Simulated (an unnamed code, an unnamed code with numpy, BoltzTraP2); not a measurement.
# LiTlF2 (invented, CuAu-ordered zincblende type): band edges, effective masses and transport, part 2 of 3

How do electrons and holes move in LiTlF2 (invented, CuAu-ordered zincblende type)? Find the band edges, their curvature and the transport coefficients against doping.

unnamed code; DFT PBEsol, scalar-relativistic, plane waves, PAW.

So far, gap on the ground-state mesh (eV): step 2 (a first look on a coarse mesh) 0.952; step 4 (relaxing the structure) 1.30; step 5 (tighter thresholds) 1.29; step 6 (bands over the whole zone) 1.29; step 7 (effective masses) 1.29.

## Step 8: Transport from the interpolated bands

The bands are interpolated by star functions and summed on a fine mesh. With rigid bands and one relaxation time τ, the Seebeck coefficient is free of τ and the conductivities scale with it.

This step: DFT PBEsol, scalar-relativistic, plane waves, PAW (unnamed code with numpy post-processing).

Numbers from this step:

```
hole density-of-states mass at 300 K     : 0.815 m_e, all valleys
electron density-of-states mass at 300 K : 2.21 m_e, all valleys; rough where light
gap used                                 : 1.289 eV
```

Rigid bands, constant relaxation time; rows that the mesh does not resolve are left out; y agrees with x. Transport, by row, the first 40 of 48 rows:

```
T (K)  doping (cm^-3, + holes)  mu - E_VBM (eV)  S x (uV/K)  S z (uV/K)  sigma/tau x (1/(Ω m s))  sigma/tau z (1/(Ω m s))  kappa_e/tau x (W/(m K s))  kappa_e/tau z (W/(m K s))  S² sigma/tau x (W/(m K² s))  S² sigma/tau z (W/(m K² s))  R_H, B along z (cm³/C)  Lorenz number (1e-8 V²/K²)  conductivity mass (m_e)  minority/majority carriers  mean S with tau ~ 1/DOS (uV/K)
  300                 -1.00e21            1.448       -57.5       -28.3                  7.06e19                  1.00e18                    4.61e14                    6.98e12                      2.34e11                       8.02e8                -0.00321                        2.18                    0.594                    8.90e-27                           -55.6
  300                 -3.00e20            1.351      -132.9       -81.1                  2.14e19                  5.52e17                    1.25e14                    2.67e12                      3.78e11                       3.64e9                 -0.0104                        1.94                    0.585                    1.20e-24                          -109.5
  300                 -1.00e20            1.304      -213.5      -164.3                  7.16e18                  2.37e17                    4.07e13                    9.42e11                      3.26e11                       6.41e9                 -0.0308                        1.89                    0.581                    2.30e-23                          -172.5
  300                 -3.00e19            1.266      -310.7      -264.3                  2.15e18                  7.79e16                    1.20e13                    2.88e11                      2.08e11                       5.44e9                  -0.102                        1.86                    0.579                    3.40e-22                          -262.8
  300                 -1.00e19            1.235      -403.4      -357.8                  7.17e17                  2.66e16                    4.00e12                    9.63e10                      1.17e11                       3.41e9                  -0.304                        1.85                    0.579                    3.30e-21                          -353.3
  300                 -3.00e18            1.203      -506.4      -461.2                  2.15e17                  8.06e15                    1.20e12                    2.89e10                      5.52e10                       1.71e9                   -1.01                        1.84                    0.578                    3.80e-20                          -455.6
  300                 -1.00e18            1.175      -600.9      -555.7                  7.17e16                  2.69e15                    3.99e11                     9.65e9                      2.59e10                       8.32e8                   -3.04                        1.84                    0.578                    3.40e-19                          -549.8
  300                 -1.00e17            1.115      -799.2      -754.1                  7.17e15                  2.70e14                    3.99e10                     9.66e8                       4.58e9                       1.53e8                   -30.4                        1.84                    0.578                    3.40e-17                            -748
  300                  1.00e17           0.1349         665       660.1                  5.59e15                  1.16e15                    3.12e10                     6.06e9                       2.47e9                       5.08e8                    62.5                        1.85                    0.685                    3.40e-17                           611.8
  300                  1.00e18           0.0749         467       462.1                  5.58e16                  1.16e16                    3.13e11                    6.06e10                      1.22e10                       2.49e9                    6.25                        1.85                    0.685                    3.40e-19                             414
  300                  3.00e18           0.0456       373.3       368.3                  1.67e17                  3.48e16                    9.41e11                    1.82e11                      2.33e10                       4.73e9                    2.08                        1.86                    0.686                    3.60e-20                           320.8
  300                  1.00e19           0.0111       272.7       267.5                  5.55e17                  1.15e17                    3.17e12                    6.12e11                      4.13e10                       8.25e9                   0.625                        1.89                     0.69                    2.90e-21                           221.9
  300                  3.00e19          -0.0263       186.5       180.6                  1.64e18                  3.38e17                    9.77e12                    1.86e12                      5.72e10                      1.10e10                   0.208                        1.97                    0.699                    2.20e-22                           139.3
  300                  1.00e20          -0.0861       107.9          99                  5.27e18                  1.05e18                    3.41e13                    6.17e12                      6.13e10                      1.03e10                  0.0625                        2.14                    0.729                    6.60e-24                            66.8
  300                  3.00e20          -0.1783        61.5        41.6                  1.46e19                  2.51e18                    1.02e14                    1.54e13                      5.51e10                       4.36e9                  0.0208                        2.31                    0.802                    6.30e-26                            24.5
  300                  1.00e21          -0.3495        27.3        -0.9                  4.00e19                  3.47e18                    2.80e14                    2.45e13                      2.97e10                      3000000                 0.00614                        2.33                     1.01                    2.50e-29                            13.7
  600                 -1.00e21            1.442      -101.7       -65.9                  7.03e19                  9.66e17                    8.07e14                    1.17e13                      7.27e11                       4.20e9                -0.00322                        1.91                    0.597                    4.30e-14                           -97.5
  600                 -3.00e20            1.324      -195.4      -142.5                  2.13e19                  4.21e17                    2.18e14                    3.67e12                      8.12e11                       8.56e9                 -0.0106                         1.7                    0.591                    1.40e-12                          -179.7
  600                 -1.00e20            1.252      -286.6      -231.3                  7.10e18                  1.62e17                    7.04e13                    1.22e12                      5.84e11                       8.68e9                 -0.0315                        1.65                    0.588                    1.70e-11                          -263.4
  600                 -3.00e19            1.184        -389      -333.2                  2.13e18                  5.14e16                    2.09e13                    3.66e11                      3.23e11                       5.70e9                  -0.105                        1.63                    0.588                    2.10e-10                          -362.5
  600                 -1.00e19            1.126      -483.2      -427.4                  7.11e17                  1.74e16                    6.95e12                    1.22e11                      1.66e11                       3.18e9                  -0.314                        1.62                    0.587                     2.00e-9                          -455.7
  600                 -3.00e18            1.063      -586.8        -531                  2.13e17                  5.25e15                    2.08e12                    3.66e10                      7.35e10                       1.48e9                   -1.05                        1.62                    0.587                     2.20e-8                            -559
  600                 -1.00e18            1.006      -681.5      -625.6                  7.11e16                  1.75e15                    6.95e11                    1.22e10                      3.30e10                       6.86e8                   -3.14                        1.62                    0.587                     2.00e-7                          -653.5
  600                 -1.00e17           0.8869      -879.8      -823.7                  7.11e15                  1.75e14                    6.99e10                     1.30e9                       5.50e9                       1.19e8                   -31.4                        1.63                    0.587                     2.00e-5                          -851.7
  600                  1.00e17           0.3275       762.3       741.6                  5.19e15                  9.89e14                    5.87e10                     8.15e9                       3.02e9                       5.44e8                    62.8                        1.84                    0.744                     2.00e-5                           700.8
  600                  1.00e18           0.2082       564.1       543.2                  5.19e16                  9.88e15                    5.81e11                    8.14e10                      1.65e10                       2.92e9                    6.28                        1.82                    0.744                     2.00e-7                           502.6
  600                  3.00e18           0.1508       469.8       448.8                  1.56e17                  2.96e16                    1.74e12                    2.44e11                      3.43e10                       5.96e9                    2.09                        1.83                    0.745                     2.20e-8                           408.4
  600                  1.00e19           0.0865       367.3       345.9                  5.17e17                  9.79e16                    5.83e12                    8.10e11                      6.97e10                      1.17e10                   0.628                        1.84                    0.747                     1.90e-9                           306.2
  600                  3.00e19           0.0238         276       253.4                  1.54e18                  2.88e17                    1.75e13                    2.41e12                      1.17e11                      1.85e10                   0.209                        1.86                    0.755                    1.90e-10                           215.8
  600                  1.00e20          -0.0576       183.4       156.5                  4.98e18                  8.90e17                    5.88e13                    7.68e12                      1.67e11                      2.18e10                  0.0627                        1.93                    0.779                    1.20e-11                           125.4
  600                  3.00e20          -0.1611       113.5        75.7                  1.40e19                  2.14e18                    1.72e14                    1.98e13                      1.80e11                      1.22e10                  0.0209                        2.02                    0.844                    5.30e-13                            61.1
  600                  1.00e21          -0.3429        53.3         4.7                  3.87e19                  3.32e18                    4.93e14                    3.91e13                      1.10e11                     73000000                 0.00618                        2.12                     1.05                    4.70e-15                            24.6
  900                 -1.00e21            1.429      -133.1      -100.2                  6.98e19                  9.17e17                    1.12e15                    1.57e13                      1.24e12                       9.21e9                -0.00323                        1.78                    0.601                     1.10e-9                          -127.9
  900                 -3.00e20            1.284      -232.1      -185.2                  2.11e19                  3.52e17                    3.06e14                    4.69e12                      1.14e12                      1.21e10                 -0.0107                        1.61                    0.596                     2.40e-8                          -220.9
  900                 -1.00e20            1.184      -325.4      -275.4                  7.05e18                  1.28e17                    9.93e13                    1.55e12                      7.47e11                       9.74e9                 -0.0319                        1.56                    0.594                     2.60e-7                          -310.9
  900                 -3.00e19            1.086      -428.7      -377.7                  2.12e18                  3.98e16                    2.95e13                    4.66e11                      3.89e11                       5.68e9                  -0.106                        1.55                    0.593                     3.10e-6                          -412.7
  900                 -1.00e19           0.9996      -523.2      -471.7                  7.06e17                  1.34e16                    9.86e12                    1.61e11                      1.93e11                       2.99e9                  -0.318                        1.55                    0.593                     2.80e-5                          -506.7
  900                 -3.00e18           0.9058      -626.5      -572.3                  2.12e17                  4.05e15                    3.08e12                    6.76e10                      8.32e10                       1.33e9                   -1.06                        1.62                    0.593                     3.20e-4                            -609
  900                 -1.00e18           0.8206      -717.8      -640.8                  7.09e16                  1.37e15                    1.40e12                    7.81e10                      3.65e10                       5.64e8                   -3.15                        2.24                    0.592                      0.0028                          -692.6
  900                 -1.00e17            0.658      -692.3        77.2                  9.81e15                  3.52e14                    3.17e12                    2.48e11                       4.70e9                      2090000                   -16.8                        36.7                        -                        0.19                          -329.9
```

Mean of the diagonal. Table of Seebeck coefficient by p-type doping:

```csv
p-type doping (cm^-3),300 K (μV/K),600 K (μV/K),900 K (μV/K)
1.0e17,663,755,504
1.0e18,465,557,603
3.0e18,372,463,514
1.0e19,271,360,411
3.0e19,185,268,318
1.0e20,105,174,219
3.0e20,54.9,101,136
1.0e21,17.9,37.1,56.8
```

Table of density of states by energy, zero at the valence-band maximum; read off at these points:

```csv
energy (eV),density of states (states/eV/cell)
-1.50,3.18
-1.40,2.13
-1.30,1.82
-1.20,1.69
-1.10,1.60
-1.00,1.56
-0.90,1.07
-0.80,0.74
-0.70,0.625
-0.60,0.522
-0.50,0.4
-0.40,0.342
-0.30,0.304
-0.20,0.193
-0.10,0.112
0.00,0.012
0.10,0
0.20,0
0.30,0
0.40,0
0.50,0
0.60,0
0.70,0
0.80,0
0.90,0
1.00,0
1.10,0
1.20,0
1.30,0.147
1.40,0.531
1.50,0.513
1.60,0.558
1.70,0.590
1.80,0.552
1.90,0.638
2.00,0.586
2.10,0.564
2.20,0.566
2.30,0.604
2.40,0.718
2.50,0.679
2.60,0.74
2.70,0.782
2.76,0.828
```

The hot, lightly doped rows show conduction by both carriers. Its onset is set by the gap, which a semilocal level does not get right.

Settings: bands on 18×18×10 points, 2070 star functions (5 a point), sums on 99×99×60; no shift of the gap.

The thermal density-of-states mass of electrons, 2.2 mₑ, agrees with 2.1 mₑ from the curvature and the valley count.

## Step 9: BoltzTraP2

A public code on the same bands checks the own sums.

This step: DFT PBEsol, scalar-relativistic, plane waves, PAW; rigid bands, constant relaxation time (BoltzTraP2 26.3.1).

The run is started by

```console
btp2 -vv -n 2 interpolate -m 8 -e -0.1 -E 0.1 boltztrap.boltztrap
btp2 -vv -n 2 integrate interpolation.bt2 300:1000:300
```

Wall time 6 s (2 threads of Intel Xeon Platinum 8375C at 2.90GHz (Ice Lake), shared host); peak memory 0.55 GiB.

(Part 2 of 3 ends here.)

[Launcher and loader lines and one remark on files are left out of these logs.]

[Logs are printed without paths, hosts, clocks, repeated set-up lines and the standing remarks that a program may print on its own settings, such as how far it seeks lower states.]

[Hosts, paths, dates, database ids (printed as entryN), source tags and the programs' standing remarks are cut or masked in the printed files.]
